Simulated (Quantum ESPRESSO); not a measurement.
# Au: work function by face, part 4 of 6

Wanted: work functions of Au face by face, under two functionals.

Quantum ESPRESSO 7.5; plane-wave DFT, PBE, PseudoDojo norm-conserving pseudopotentials.

So far. Step 6 (Electrostatic potential of (111)): On (111) the work function under PBEsol lies +0.14 eV from PBE's. Step 7 (Relaxing the ions of (100), PBE): The relaxation lowers the energy by 12 meV an atom. On the free atoms the largest force ends at 0.018 eV/Å.

**8. Ground state of (100), PBE**

Level of this step: plane-wave DFT, PBE, PseudoDojo norm-conserving pseudopotentials (Quantum ESPRESSO 7.5).

Contents of 100.pbe.in:

```
&control
  prefix = '100.pbe'
  outdir = './out'
  pseudo_dir = './pseudo'
  calculation = 'scf'
  tprnfor = .true.
/
&system
  ibrav = 0
  nat = 5
  ntyp = 1
  ecutwfc = 64
  ecutrho = 256
  occupations = 'smearing'
  smearing = 'mv'
  degauss = 0.02
/
&electrons
  conv_thr = 1e-07
  mixing_beta = 0.4
  electron_maxstep = 120
  mixing_mode = 'local-TF'
/
ATOMIC_SPECIES
  Au  196.9666  Au.dojo-sr-pbe-0.4.1-standard.upf
CELL_PARAMETERS angstrom
  2.88499566724111 0.00000000000000 0.00000000000000
  0.00000000000000 2.88499566724111 0.00000000000000
  0.00000000000000 0.00000000000000 24.16000000000000
ATOMIC_POSITIONS crystal
  Au  0.000000000000 0.000000000000 0.323932334600
  Au  0.500000000000 0.500000000000 0.411516249700
  Au  0.000000000000 0.000000000000 0.500000000000
  Au  0.500000000000 0.500000000000 0.588483750300
  Au  0.000000000000 0.000000000000 0.676067665400
K_POINTS automatic
  10 10 1 0 0 0
```

The run is started by

```bash
OMP_NUM_THREADS=1 mpirun -n 4 pw.x -nk 4 -in 100.pbe.in > 100.pbe.out
```

Output:

```text
[banner, memory and clock lines left out]
Program PWSCF v.7.5 starts
[citation notice left out]

[...]
Message from routine setup:
[...]
bravais-lattice index     =            0
     lattice parameter (alat)  =       5.4519  a.u.
     unit-cell volume          =    1357.0125 (a.u.)^3
     number of atoms/cell      =            5
     number of atomic types    =            1
     number of electrons       =        95.00
     number of Kohn-Sham states=           58
     kinetic-energy cutoff     =      64.0000  Ry
     charge density cutoff     =     256.0000  Ry
     scf convergence threshold =      1.0E-07
     mixing beta               =       0.4000
     number of iterations used =            8  local-TF  mixing
     Exchange-correlation= PBE
                           (   1   4   3   4   0   0   0)

[...]
PseudoPot. # 1 for Au read from file:
     ./pseudo/Au.dojo-sr-pbe-0.4.1-standard.upf
     Pseudo is Norm-conserving + core correction, Zval = 19.0
     Generated using ONCVPSP code by D. R. Hamann
     Using radial grid of 1356 points,  7 beta functions with:
                l(1) =   0
                l(2) =   0
                l(3) =   1
                l(4) =   1
                l(5) =   2
                l(6) =   2
                l(7) =   3

     atomic species   valence    mass     pseudopotential
     Au               19.00   196.96660     Au( 1.00)

     16 Sym. Ops., with inversion, found

[...]
number of k points=    21  Marzari-Vanderbilt smearing, width (Ry)=  0.0200
[...]
Dense  grid:    93649 G-vectors     FFT dimensions: (  27,  27, 240)

     Initial potential from superposition of free atoms

     starting charge      94.9994, renormalised to      95.0000

     negative rho (up, down):  4.030E-05 0.000E+00
     Starting wfcs are   50 randomized atomic wfcs +    8 random wfcs

     per-process dynamical memory:   135.6 Mb

     Self-consistent Calculation

     iteration #  1     ecut=    64.00 Ry     beta= 0.40
     Davidson diagonalization with overlap
     ethr =  1.00E-02,  avg # of iterations =  7.2

     Threshold (ethr) on eigenvalues was too large:
     Diagonalizing with lowered threshold

     Davidson diagonalization with overlap
     ethr =  3.54E-04,  avg # of iterations =  2.0

     negative rho (up, down):  1.866E-03 0.000E+00

     total energy              =   -1481.94343279 Ry
     estimated scf accuracy    <       0.34246403 Ry

     iteration #  2     ecut=    64.00 Ry     beta= 0.40
[...]
negative rho (up, down):  5.626E-03 0.000E+00

[...]
total energy              =   -1481.90527393 Ry
     estimated scf accuracy    <       0.11686537 Ry

     iteration #  3     ecut=    64.00 Ry     beta= 0.40
[...]
negative rho (up, down):  5.768E-03 0.000E+00

[...]
total energy              =   -1481.92492593 Ry
     estimated scf accuracy    <       0.00188054 Ry

     iteration #  4     ecut=    64.00 Ry     beta= 0.40
[...]
negative rho (up, down):  6.019E-03 0.000E+00

[...]
total energy              =   -1481.92470025 Ry
     estimated scf accuracy    <       0.00133566 Ry

     iteration #  5     ecut=    64.00 Ry     beta= 0.40
[...]
negative rho (up, down):  5.842E-03 0.000E+00

[...]
total energy              =   -1481.92476342 Ry
     estimated scf accuracy    <       0.00031242 Ry

     iteration #  6     ecut=    64.00 Ry     beta= 0.40
[...]
negative rho (up, down):  3.807E-03 0.000E+00

[...]
total energy              =   -1481.92464428 Ry
     estimated scf accuracy    <       0.00025163 Ry

[...]
iteration #  9     ecut=    64.00 Ry     beta= 0.40
[...]
negative rho (up, down):  5.023E-04 0.000E+00

[...]
total energy              =   -1481.92457212 Ry
     estimated scf accuracy    <       0.00000356 Ry

     iteration # 10     ecut=    64.00 Ry     beta= 0.40
[...]
negative rho (up, down):  3.645E-05 0.000E+00

[...]
total energy              =   -1481.92456715 Ry
     estimated scf accuracy    <       0.00000219 Ry

     iteration # 11     ecut=    64.00 Ry     beta= 0.40
[...]
negative rho (up, down):  2.589E-05 0.000E+00

[...]
total energy              =   -1481.92456746 Ry
     estimated scf accuracy    <       0.00000075 Ry

     iteration # 12     ecut=    64.00 Ry     beta= 0.40
[...]
End of self-consistent calculation

          k = 0.0000 0.0000 0.0000 ( 11653 PWs)   bands (ev):

   -99.7253 -99.6890 -99.6888 -99.2131 -99.2129 -51.1232 -51.0458 -51.0394
   -51.0394 -51.0012 -50.9979 -50.9979 -50.9869 -50.9869 -50.5340 -50.5340
   -50.5339 -50.5339 -50.5277 -50.5277  -3.2956  -2.2772  -1.0901  -0.6505
    -0.5162  -0.4620  -0.1212   0.4051   0.8923   1.0555   1.6226   1.6226
     2.0544   2.1652   2.1652   2.2317   2.5160   2.9113   2.9113   2.9906
     3.2424   3.2571   3.5522   3.6554   3.6554   3.9177   3.9499   4.0321
     4.0321   5.5843   6.8990  10.4884  10.9446  11.4870  13.1760  13.2275
    15.6057  16.2227

          k = 0.0000 0.1000 0.0000 ( 11664 PWs)   bands (ev):

   -99.7249 -99.6886 -99.6884 -99.2127 -99.2125 -51.1205 -51.0608 -51.0377
   -51.0344 -51.0149 -50.9983 -50.9970 -50.9960 -50.9869 -50.5448 -50.5448
   -50.5332 -50.5332 -50.5269 -50.5268  -3.0730  -2.0787  -0.9251  -0.5054
    -0.3755  -0.3116   0.0121   0.5068   0.9737   1.1624   1.5390   1.6673
     1.6989   2.0993   2.1378   2.4650   2.5134   2.5734   2.7342   2.9338
     3.2788   3.3146   3.3557   3.4557   3.7682   3.8157   3.8371   4.0600
     4.1392   6.0249   7.5075  10.6376  11.1326  11.5958  13.1949  13.3311
    15.3991  15.9897

[...]
the Fermi energy is     5.8229 ev

!    total energy              =   -1481.92456744 Ry
     estimated scf accuracy    <       0.00000002 Ry
     smearing contrib. (-TS)   =      -0.00182314 Ry
     internal energy E=F+TS    =   -1481.92274430 Ry

     The total energy is F=E-TS. E is the sum of the following terms:
     one-electron contribution =   -9716.31147920 Ry
     hartree contribution      =    4862.85366166 Ry
     xc contribution           =    -260.40632924 Ry
     ewald contribution        =    3631.94140248 Ry

     convergence has been achieved in  12 iterations

     Forces acting on atoms (cartesian axes, Ry/au):

     atom    1 type  1   force =     0.00000000    0.00000000    0.00057836
     atom    2 type  1   force =     0.00000000    0.00000000   -0.00060214
     atom    3 type  1   force =     0.00000000    0.00000000    0.00000000
     atom    4 type  1   force =     0.00000000    0.00000000    0.00060214
     atom    5 type  1   force =     0.00000000    0.00000000   -0.00057836

     Total force =     0.001181     Total SCF correction =     0.000448
     SCF correction compared to forces is large: reduce conv_thr to get better values

[...]
```

Elapsed: 79 s, on 4 MPI ranks of Arm Neoverse V2, shared host; peak memory 0.82 GiB; 5.2 min of CPU time.

Read from the output:

| Quantity | Value |
| --- | --- |
| free energy | -20162.6109 eV |
| Fermi energy | 5.823 eV |

**9. Potential by pp.x of (100)**

Contents of 100.pbe.pot.in:

```
&inputpp
  prefix = '100.pbe'
  outdir = './out'
  filplot = '100.pbe.pot.dat'
  plot_num = 11
/
```

The run is started by

```bash
OMP_NUM_THREADS=1 mpirun -n 4 pp.x -in 100.pbe.pot.in > 100.pbe.pot.out
```

Output:

```text
[banner, memory and clock lines left out]
Program POST-PROC v.7.5 starts
[citation notice left out]

[...]
./out/100.pbe.save/

[...]
Calling punch_plot, plot_num =  11
     Writing data to file  100.pbe.pot.dat
     Message from routine chdens:
     namelist plot not found or invalid, exiting
```

The job ended after 0.67 s (4 MPI ranks; peak memory 0.11 GiB).

Read from the output:

| Property | Result |
| --- | --- |
| work function of the upper face | 5.037 eV |
| slope of the potential above | 1.27e-4 eV/Å |
| upper vacuum line continued to the top atoms, over the Fermi level | 5.036 eV |
| work function of the lower face | 5.037 eV |
| slope of the potential below | -9.06e-5 eV/Å |
| lower vacuum line continued to the bottom atoms, over the Fermi level | 5.037 eV |

The potential energy, planar mean oscillates, so the rows of the table below give means over windows of 2.11 Å about each position, cut where the curve ends. Its maxima inside the range that stand out by 2 % of the span (Å: eV): 8.9: -0.724, 11.0: -0.722, 13.2: -0.722, 15.3: -0.724. Its minima: 7.9: -26.6, 10.0: -27.0, 12.1: -27.0, 14.2: -27.0, 16.3: -26.6.

Electrostatic potential energy of an electron; zero at the Fermi level. The potential energy, planar mean by z; means over each step:

z (Å), potential energy, planar mean (eV) and a bar from the least value:
```
     1.05        5.0 ##############################
     3.17        5.0 ##############################
     5.28        4.9 ##############################
     7.39      -10.5 ###
     9.50      -12.4 
    11.61      -12.3 
    13.72      -12.3 
    15.83      -12.1 
    17.94        2.8 ##########################
    20.05        5.0 ##############################
    22.16        5.0 ##############################
```

**10. Ground state of (100), PBEsol**

Level of this step: plane-wave DFT, PBEsol, PseudoDojo norm-conserving pseudopotentials (Quantum ESPRESSO 7.5).

100.pbesol.in is the input of step 8 with these lines changed:

```diff
@@ -1,3 +1,3 @@
 &control
-  prefix = '100.pbe'
+  prefix = '100.pbesol'
   outdir = './out'
@@ -24,3 +24,3 @@
 ATOMIC_SPECIES
-  Au  196.9666  Au.dojo-sr-pbe-0.4.1-standard.upf
+  Au  196.9666  Au.dojo-sr-pbesol-0.4.1-standard.upf
 CELL_PARAMETERS angstrom
```

The run is started by

```bash
OMP_NUM_THREADS=1 mpirun -n 4 pw.x -nk 4 -in 100.pbesol.in > 100.pbesol.out
```

Output:

```text
[banner, memory and clock lines left out]
Program PWSCF v.7.5 starts
[...]
Message from routine setup:
[...]
number of electrons       =        95.00
     number of Kohn-Sham states=           58
     kinetic-energy cutoff     =      64.0000  Ry
     charge density cutoff     =     256.0000  Ry
[...]
number of k points=    21  Marzari-Vanderbilt smearing, width (Ry)=  0.0200
[...]
Dense  grid:    93649 G-vectors     FFT dimensions: (  27,  27, 240)
[...]
negative rho (up, down):  3.804E-05 0.000E+00
     Starting wfcs are   50 randomized atomic wfcs +    8 random wfcs
[...]
negative rho (up, down):  1.972E-03 0.000E+00
[...]
estimated scf accuracy    <       0.39830623 Ry
[...]
negative rho (up, down):  6.418E-03 0.000E+00
[...]
estimated scf accuracy    <       0.13033299 Ry
[...]
negative rho (up, down):  6.413E-03 0.000E+00
[...]
estimated scf accuracy    <       0.00196336 Ry
[...]
negative rho (up, down):  6.432E-03 0.000E+00
[...]
estimated scf accuracy    <       0.00142420 Ry
[...]
negative rho (up, down):  6.268E-03 0.000E+00
[...]
estimated scf accuracy    <       0.00036520 Ry
[...]
negative rho (up, down):  4.355E-03 0.000E+00
[...]
estimated scf accuracy    <       0.00029559 Ry
[...]
negative rho (up, down):  3.704E-03 0.000E+00
[...]
estimated scf accuracy    <       0.00006502 Ry
[...]
negative rho (up, down):  1.155E-03 0.000E+00
[...]
estimated scf accuracy    <       0.00003329 Ry
[...]
negative rho (up, down):  6.265E-04 0.000E+00
[...]
estimated scf accuracy    <       0.00000601 Ry
[...]
negative rho (up, down):  4.362E-05 0.000E+00
[...]
estimated scf accuracy    <       0.00000287 Ry
[...]
negative rho (up, down):  3.740E-05 0.000E+00
[...]
estimated scf accuracy    <       0.00000171 Ry
[...]
the Fermi energy is     5.6541 ev
!    total energy              =   -1474.11769826 Ry
     estimated scf accuracy    <       0.00000004 Ry
     smearing contrib. (-TS)   =      -0.00177305 Ry
     internal energy E=F+TS    =   -1474.11592520 Ry
[...]
one-electron contribution =   -9717.60698645 Ry
     hartree contribution      =    4862.50383147 Ry
     xc contribution           =    -250.95417271 Ry
     ewald contribution        =    3631.94140248 Ry
     convergence has been achieved in  12 iterations
[...]
Total force =     0.024673     Total SCF correction =     0.000422
[...]
```

Elapsed: 79 s, on 4 MPI ranks; peak memory 0.82 GiB; 5.2 min of CPU time.

Numbers from this step:

| Property | Result |
| --- | --- |
| free energy | -20056.3930 eV |
| Fermi energy | 5.654 eV |

**11. Electrostatic potential of (100)**

Contents of 100.pbesol.pot.in:

```
&inputpp
  prefix = '100.pbesol'
  outdir = './out'
  filplot = '100.pbesol.pot.dat'
  plot_num = 11
/
```

The run is started by

```bash
OMP_NUM_THREADS=1 mpirun -n 4 pp.x -in 100.pbesol.pot.in > 100.pbesol.pot.out
```

It took 0.67 s on 4 MPI ranks; peak memory 0.11 GiB; 2.4 s of CPU time.

Read from the output:

| Item | Value |
| --- | --- |
| work function of the upper face | 5.174 eV |
| slope of the potential above | 1.09e-4 eV/Å |
| upper vacuum line continued to the top atoms, over the Fermi level | 5.173 eV |
| work function of the lower face | 5.174 eV |
| slope of the potential below | -7.81e-5 eV/Å |
| lower vacuum line continued to the bottom atoms, over the Fermi level | 5.174 eV |

On (100) the work function under PBEsol lies +0.14 eV from PBE's.

(Part 4 of 6 ends here.)

[Logs are printed without paths, hosts, clocks, repeated set-up lines and the standing remarks that a program may print on its own settings, such as how far it seeks lower states.]

[Hosts, paths, dates, database ids (printed as entryN), source tags and the programs' standing remarks are cut or masked in the printed files.]

[Maps of the electrostatic potential energy from the unnamed code leave out the sawtooth potential of an applied field or a dipole correction, so their vacuum need not be flat; planar profiles and work functions include it.]
